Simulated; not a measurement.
**1T-GeS2 monolayer in a perpendicular field**

Aim: how the 1T-GeS2 monolayer screens a field along its normal, and what the field does to its bands. A positive field points along +c.

Method: plane-wave DFT, PBE-D3(BJ), built-in PAW.

This is a report of a sequence of runs, with most program output left out.

## 1. Starting point

The cell holds 3 atoms: 2 S and 1 Ge. Cell: a = 3.450 Å, b = 3.450 Å, c = 34.589 Å, α = 90.0°, β = 90.0°, γ = 120.0°. Vacuum lies along c.

## 2. Relaxing the slab

The starting cell is a guess, so the in-plane lattice and the atoms are relaxed first, with the slab cut off from its images along the normal.

input.yaml reads:

```yaml
crystal:
  lattice:
    - [3.45, 0.0, 0.0]
    - [-1.725, 2.9877876431, 0.0]
    - [0.0, 0.0, 34.5888543835]
  atoms:
    - { symbol: S, position: [0.6666666667, 0.3333333333, 0.4741411733] }
    - { symbol: Ge, position: [0.0, 0.0, 0.5] }
    - { symbol: S, position: [0.3333333333, 0.6666666667, 0.5258588267] }
  periodic: [true, true, false]
kpoints:
  mp_grid: { grid: [12, 12, 1] }
hamiltonian:
  xc: pbe
  dispersion: d3bj
scf:
  occupations: { method: fermi_dirac, width: 0.05 }
  convergence: { dr2_threshold: 1.0e-09 }
relax:
  f_tol: 0.004
  max_steps: 90
  cell: {}
output:
  write_potential: true
  write_density: true
  volumetric_format: npy
```

Started as:

```console
> dft run input.yaml --threads 2 --pin off --max-ram 3072MiB --backend cpu --events-out ev --progress --plain --runs-dir out
```

Run time: 32 s. Hardware: 2 threads of Arm Neoverse V1, shared host; peak memory 0.57 GiB; 63 s of CPU time.

Step by step:

```
step  energy less that of the first step (eV)  largest force component (eV/Å)  volume (Å³)
   1                                   0.0000                          6.2779       356.54
   2                                  -2.1305                          3.6894       363.13
   3                                  -3.0964                          1.3145       360.16
   4                                  -3.2120                          0.5369       340.46
   5                                  -3.2445                          0.0667       348.90
   6                                  -3.2448                          0.0042       349.14
   7                                  -3.2448                          0.0000       349.05
  8*                                  -3.2447                          0.0000       349.05
```

Relaxation steps marked * repeat the geometry before them on a plane-wave basis chosen anew for their cell, so energy and pressure can jump there.

The run keeps the 12 symmetry operations that it works with, so distortions that break them were not tested.

```
cell as run  before  after  change
      a (Å)   3.450  3.414  -1.1 %
      b (Å)   3.450  3.414  -1.1 %
```

The atoms that moved most (Å, along periodic axes as changes of fractional coordinates times the final cell, across vacuum about the mean position):

```
atom     dx     dy      dz  length
  S1  0.000  0.000  -0.504   0.504
  S3  0.000  0.000   0.504   0.504
```

Final coordinates:

```xyz
3
Lattice="3.4136 0.0000 0.0000 -1.7068 2.9562 0.0000 0.0000 0.0000 34.5889" Properties=species:S:1:pos:R:3
S     1.7068    0.9854   15.8961
Ge    0.0000    0.0000   17.2944
S     0.0000    1.9708   18.6927
```

The lattice constant a goes from 3.450 to 3.414 Å.

## 3. Atoms held, field 0

A sawtooth potential applies the field, turning back in the middle of the vacuum. With the dipole correction the typed value is the field outside the slab. The induced dipole is small, so the SCF threshold is tight.

The cell differs from the one that the last finished run ended in (c 34.589 → 20.797 Å).

input.yaml reads:

```yaml
crystal:
  lattice:
    - [3.4135770615, 0.0, 0.0]
    - [-1.7067885307, 2.956244453, 0.0]
    - [0.0, 0.0, 20.7965874333]
  atoms:
    - { symbol: S, position: [0.6666666667, 0.3333333333, 0.4327633093] }
    - { symbol: Ge, position: [0.0, 0.0, 0.5] }
    - { symbol: S, position: [0.3333333333, 0.6666666667, 0.5672366907] }
kpoints:
  mp_grid: { grid: [18, 18, 1] }
  band_path:
    path: [[0, 0, 0], [0.5, 0, 0], [0.33333333, 0.33333333, 0], [0, 0, 0]]
    npoints: 16
hamiltonian:
  xc: pbe
  dispersion: d3bj
scf:
  occupations: { method: fermi_dirac, width: 0.02585 }
  convergence: { dr2_threshold: 1.0e-10 }
efield:
  axis: 3
  dipole_correction: true
  ramp_position: 0.97
  ramp_width: 0.06
  amplitude: 0
output:
  dos: { projected: true, e_range: [-6, 5] }
  write_potential: true
  write_density: true
  volumetric_format: npy
  elf: true
```

Elapsed: 12 s, on 2 threads; peak memory 0.47 GiB.

Numbers from this step:

| Item | Value |
| --- | --- |
| dipole along the normal | 4.45e-7 e·Å |
| gap along the path | 0.7158 eV |
| smallest direct gap along the path | 1.173 eV |
| ionisation energy, upper face | 6.384 eV |
| electron affinity, upper face | 5.669 eV |
| gap, the smaller of path and mesh | 0.7158 eV |

Running mean over a fixed 2.7 Å (it still follows the layers) of the planar mean; the ramp of the sawtooth is left out. The electron's electrostatic potential energy less the Fermi level by z:

```
z (Å)  electron's electrostatic potential energy less the Fermi level (eV)
  3.0                                                                 6.01
  3.5                                                                 6.01
  4.0                                                                 6.01
  4.5                                                                 6.01
  5.0                                                                 6.01
  5.5                                                                 6.01
  6.0                                                                 5.98
  6.5                                                                 5.86
  7.0                                                                 5.26
  7.5                                                                 3.51
  8.0                                                                 1.25
  8.5                                                               -0.932
  9.0                                                                -3.36
  9.5                                                                -5.62
 10.0                                                                -6.63
 10.5                                                                -6.77
 11.0                                                                -6.38
 11.5                                                                -4.80
 12.0                                                                -2.33
 12.5                                                              -0.0532
 13.0                                                                 2.18
 13.5                                                                 4.33
 14.0                                                                 5.62
 14.5                                                                 5.93
 15.0                                                                 6.00
 15.5                                                                 6.01
 16.0                                                                 6.01
 16.5                                                                 6.01
 17.0                                                                 6.01
 17.5                                                                 6.01
```

The density of states has structure finer than the step of the table below, so its rows give means over 0.25 eV, whole bins alone (the curve runs from -6 to 2.33 eV). Peaks (eV: height): -5.230: 2.90, -3.020: 4.86, -1.560: 3.96, -1.260: 9.20, -0.930: 9.23, 1.720: 2.26.

Density of states against energy, zero at the Fermi level of the run, which the smearing sets inside the gap; means over each step:

```
energy (eV)  density of states (states/eV a cell)
      -5.75                                 0.324
      -5.50                                  1.23
      -5.25                                  1.96
      -5.00                                  1.13
      -4.75                                 0.929
      -4.50                                  1.07
      -4.25                                  1.21
      -4.00                                  1.47
      -3.75                                  1.51
      -3.50                                  1.64
      -3.25                                  2.43
      -3.00                                  2.93
      -2.75                                  1.30
      -2.50                                 0.995
      -2.25                                 0.877
      -2.00                                  1.03
      -1.75                                  2.51
      -1.50                                  2.81
      -1.25                                  4.64
      -1.00                                  3.64
      -0.75                                  2.15
      -0.50                                  1.34
      -0.25                                0.0128
       0.00                                     0
       0.25                                0.0122
       0.50                                 0.459
       0.75                                 0.540
       1.00                                 0.633
       1.25                                 0.743
       1.50                                  1.02
       1.75                                  1.70
       2.00                                  1.11
```

Projected DOS per atom over height of the atomic layer and energy from the Fermi level. Layers: S Ge S from below.

Ten even steps from '0' (0.00 states/eV) to '9' (1.93 states/eV), each cell a mean:
```
111
222
111
010
000
000
000
202
808
909
606
202
111
212
535
323
222
212
111
222
222
000
```
Columns: height of the atomic layer (Å) from 9 to 11.8; rows upwards: energy from the Fermi level (eV) from -5.96 to 2.32.

Electronic bands along the path, in eV, zero at the Fermi level of the run, which the smearing sets inside the gap:

```
  point  band 10  band 11  band 12  band 13  band 14  band 15  band 16  band 17
      Γ    -0.91    -0.91    -0.56    -0.56     1.99     3.72     4.54     4.54
halfway    -2.65    -2.37    -1.35    -0.50     1.71     4.71     5.69     5.69
      M    -3.15    -2.96    -1.29    -0.83     0.34     4.43     5.52     5.65
halfway    -4.24    -3.32    -1.49    -1.21     1.40     5.48     5.79     5.90
      K    -4.80    -4.44    -1.40    -1.40     1.73     5.70     5.70     6.90
halfway    -3.84    -2.08    -1.56    -0.95     2.20     4.89     5.82     5.90
      Γ    -0.91    -0.91    -0.56    -0.56     1.99     3.72     4.54     4.54
```

Valence density in the ca plane at fractional y = 0.000, with atoms of Ge within 0.2 Å of it. It is the smooth field of the valence electrons, not physical close to the nuclei.

Ten steps, logarithmic in the rise over the least value, from '0' (0 e/Å³) to '9' (39 e/Å³), each cell a mean:
```
00000000000000000000012686210000000000000000
00000000000000000000011232110000000000000000
00000000000000000000111111111000000000000000
00000000000000000001111000111100000000000000
00000000000000000001111000111100000000000000
00000000000000000001111111111100000000000000
00000000000000000000011111110000000000000000
00000000000000000000012464210000000000000000
00000000000000000000013797210000000000000000
```
Columns run along c (16.0 Å, from fractional 0.08 to 0.85 of the cell), rows up along a (3.4 Å). Atoms in or near the plane, at fractional coordinates: Ge at (0.50, 0.00).

ELF in the ca plane at fractional y = 0.000, with atoms of Ge within 0.2 Å of it. It is the smooth field of the valence electrons, not physical close to the nuclei.

Ten even steps from '0' (0.00) to '9' (0.78), each cell a mean:
```
00000000000000000000133101331000000000000000
00000000000000000112454333454211000000000000
00000000000000002467776434677764200000000000
00000000000000014799997323799997410000000000
00000000000000024799996313799997420000000000
00000000000000013688987434789885310000000000
00000000000000001245665434566532100000000000
00000000000000000001244212442100000000000000
00000000000000000000133010331000000000000000
```
Columns run along c (16.0 Å, from fractional 0.08 to 0.85 of the cell), rows up along a (3.4 Å). Atoms in or near the plane, at fractional coordinates: Ge at (0.50, 0.00).

Electrostatic potential energy in the ca plane at fractional y = 0.000, with atoms of Ge within 0.2 Å of it. With pseudopotentials it is smooth inside the atoms' cores, unlike the true potential.

Values in eV, 5 rows by 16 columns, each cell a mean:
```
  4   4   4   4   4   4   3  -2 -26 -21   0   3   4   4   4   4
  4   4   4   4   4   4   2  -2  -7  -5  -2   3   4   4   4   4
  4   4   4   4   4   4   1  -5  -2  -2  -4   2   4   4   4   4
  4   4   4   4   4   4   2  -2 -12  -9  -1   3   4   4   4   4
  4   4   4   4   4   4   3  -2 -28 -24   0   3   4   4   4   4
```
Columns run along c (16.0 Å, from fractional 0.08 to 0.85 of the cell; values clipped at the 3rd and 97th percentile), rows up along a (3.4 Å). Atoms in or near the plane, at fractional coordinates: Ge at (0.50, 0.00).

The gap is 0.72 eV, with the valence edge 6.38 eV and the conduction edge 5.67 eV under the upper vacuum level.

## 4. Atoms held, field 0.1 V/Å

input.yaml: that of step 3 with these lines changed.

```diff
@@ -25,5 +25,4 @@
   ramp_width: 0.06
-  amplitude: 0
+  amplitude: 0.1
 output:
-  dos: { projected: true, e_range: [-6, 5] }
   write_potential: true
@@ -31,2 +30 @@
   volumetric_format: npy
-  elf: true
```

It took 13 s on 2 threads; peak memory 0.45 GiB; 25 s of CPU time.

The dipole is 0.0264 e·Å, and the gap 0.716 eV.

## 5. Single point, field -0.1 V/Å

input.yaml: that of step 4 with these lines changed.

```diff
@@ -25,3 +25,3 @@
   ramp_width: 0.06
-  amplitude: 0.1
+  amplitude: -0.1
 output:
```

Elapsed: 13 s, on 2 threads; peak memory 0.45 GiB; 25 s of CPU time.

The dipole is -0.0264 e·Å, and the gap 0.716 eV.

## 6. Response, atoms held

This step: plane-wave DFT, PBE-D3(BJ), built-in PAW; response to a field along the normal, atoms held.

The dipoles give the slope, and the difference of two potentials shows where the field is screened.

Numbers from this step:

```
equivalent conductor thickness p/(ε₀AE) : 4.740 Å
distance between the outer atoms        : 2.797 Å
```

Table of dipole of the cell by applied field:

```
applied field (V/Å)  dipole of the cell (e·Å)
            -0.1000                   -0.0264
             0.0000                    4.4e-7
             0.1000                    0.0264
```

Local field over the applied field, running mean. From the potentials at -0.1 and 0.1 V/Å; running mean over 2.5 Å. The local field over applied field by z:

z (Å), local field over applied field and a bar:
```
      4.5      0.999 ##############################
      5.0      0.997 ##############################
      5.5      0.991 ##############################
      6.0      0.974 #############################
      6.5      0.928 ############################
      7.0      0.828 #########################
      7.5      0.675 ####################
      8.0      0.497 ##############
      8.5      0.316 ########
      9.0      0.177 ####
      9.5      0.099 ##
     10.0      0.062 
     10.5      0.051 
     11.0      0.074 #
     11.5      0.124 ##
     12.0      0.226 ######
     12.5      0.387 ###########
     13.0      0.571 ################
     13.5      0.742 ######################
     14.0      0.877 ##########################
     14.5      0.951 ############################
     15.0      0.983 #############################
     15.5      0.995 ##############################
     16.0      0.998 ##############################
     16.5      1.000 ##############################
```

Electrons, planar mean, per unit field. Table of induced electron density by z:

```
z (Å)  induced electron density (e/Å³ per V/Å)
  4.5                                   3.0e-6
  5.0                                   1.1e-5
  5.5                                   3.6e-5
  6.0                                   1.2e-4
  6.5                                   3.5e-4
  7.0                                   9.6e-4
  7.5                                  0.00226
  8.0                                  0.00359
  8.5                                  0.00232
  9.0                                  0.00115
  9.5                                   9.8e-5
 10.0                                 -0.00127
 10.5                                   3.4e-4
 11.0                                  0.00118
 11.5                                  -8.9e-4
 12.0                                 -0.00125
 12.5                                 -0.00319
 13.0                                 -0.00322
 13.5                                 -0.00164
 14.0                                  -6.4e-4
 14.5                                  -2.3e-4
 15.0                                  -7.3e-5
 15.5                                  -2.2e-5
 16.0                                  -6.4e-6
 16.5                                  -1.8e-6
```

The smaller of the gaps on the path and on the k-mesh, counted as 0 under 0.03 eV. The gap stays at 0.716 eV for applied field from -0.1 to 0.1 V/Å.

By hand: between -0.1 and 0.1 V/Å the dipole changes by 0.05286 e·Å, a slope of 0.2643 e·Å²/V. A perfect conductor of thickness t has p = ε₀AEt, so t = 180.95 × 0.2643 / 10.091 = 4.74 Å (e/ε₀ = 180.95 V·Å, A in Å²).

The induced dipole is that of a conductor 4.74 Å thick.

## 7. Summary of results

```yaml
gap_without_field: 0.716 eV
ionisation_energy_upper_face: 6.38 eV
electron_affinity_upper_face: 5.67 eV
equivalent_conductor_thickness_atoms_held: 4.74 Å
```

The induced dipole equals that of a perfect conductor 4.74 Å thick, while the outer atoms lie 2.80 Å apart; an out-of-plane ε follows only once a thickness t is chosen, by 1 − 1/ε = 4.74 Å / t. The gap stays within 0.01 eV of 0.72 eV over the fields run, up to 0.1 V/Å in size. Semilocal functionals give gaps that are too small, and excitons are not included. Spin-orbit coupling is left out.

[Logs are printed without paths, hosts, clocks, repeated set-up lines and the standing remarks that a program may print on its own settings, such as how far it seeks lower states.]

[Hosts, paths, dates, database ids (printed as entryN), source tags and the programs' standing remarks are cut or masked in the printed files.]

[Maps of the electrostatic potential energy from the program leave out the sawtooth potential of an applied field or a dipole correction, so their vacuum need not be flat; planar profiles and work functions include it.]

[The density of states shown here was stored with 400 of the rows of the run's finer table, so its peaks can read low, often by over a quarter, or be missed, and its means over a window can be off by a tenth or more.]
